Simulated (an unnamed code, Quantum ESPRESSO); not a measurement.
# 1T-PtSSe, 1 layer: the energy at a withheld member of a series

How the rows were computed: Quantum ESPRESSO 7.5, PBE, GBRV ultrasoft. Cell and atoms are first relaxed; each strained cell is then held and the atoms relax in it. A periodic run with 15 Å of vacuum in the starting cell and a dipole correction gives the vacuum levels, and bands follow along a path. The bands are repeated with spin-orbit coupling and fully relativistic files. The series steps biaxial strain. Energies count from the lowest.

```tsv
biaxial strain	energy (eV)
-4 %	0.1187
-3 %	0.0666
-2 %	0.0296
-1 %	0.0075
0 %	0.0000
2 %	0.0270
3 %	0.0603
4 %	0.1062
```

To predict: What is the energy at 1 %?

**Worked estimate.** The rows at 0 % and 2 % give a slope of (0.0270 − (0.0000))/(2 − (0)) = 0.0135, so a straight line gives 0.0135 eV. A parabola through these and the row at -1 % gives 0.0065 eV.

What the calculation gave: 0.0066 eV. The line misses by +0.0069 and the parabola by −0.0001 eV. The parabola does better.

Caveats: Semilocal gaps are too small; the 1×1 cell can't ripple over many cells under compression as a free sheet would. These values are without spin-orbit coupling.

Wall times in the study that this comes from, which may hold more runs than are used here (PtSeS, 3 atoms), all on 4 MPI ranks of Arm Neoverse N1, shared host:

| program | run | level | k-mesh | cutoff | runs | wall time |
| --- | --- | --- | --- | --- | --- | --- |
| Quantum ESPRESSO's pw.x | relaxation of atoms | PBE | 12×12×1 | 50 Ry | 9 | 40 s to 4.8 min each |
| Quantum ESPRESSO's pw.x | SCF | PBE | 12×12×1 | 40 Ry | 9 | 89 s to 1.7 min each |
| Quantum ESPRESSO's pp.x | post-processing | PBE | – | – | 9 | 1.5 to 1.6 s each |
| Quantum ESPRESSO's pw.x | bands at fixed density | PBE | – | 40 Ry | 9 | 51 to 54 s each |
| Quantum ESPRESSO's pw.x | SCF | PBE, spin-orbit | 6×6×1 | 78 Ry | 9 | 92 s to 2.2 min each |
| Quantum ESPRESSO's pw.x | bands at fixed density | PBE, spin-orbit | – | 78 Ry | 9 | 4.2 to 6.3 min each |

Each time is that of one step. Some steps read the files of earlier runs, which need not all be listed here.

[Logs are printed without paths, hosts, clocks, repeated set-up lines and the standing remarks that a program may print on its own settings, such as how far it seeks lower states.]
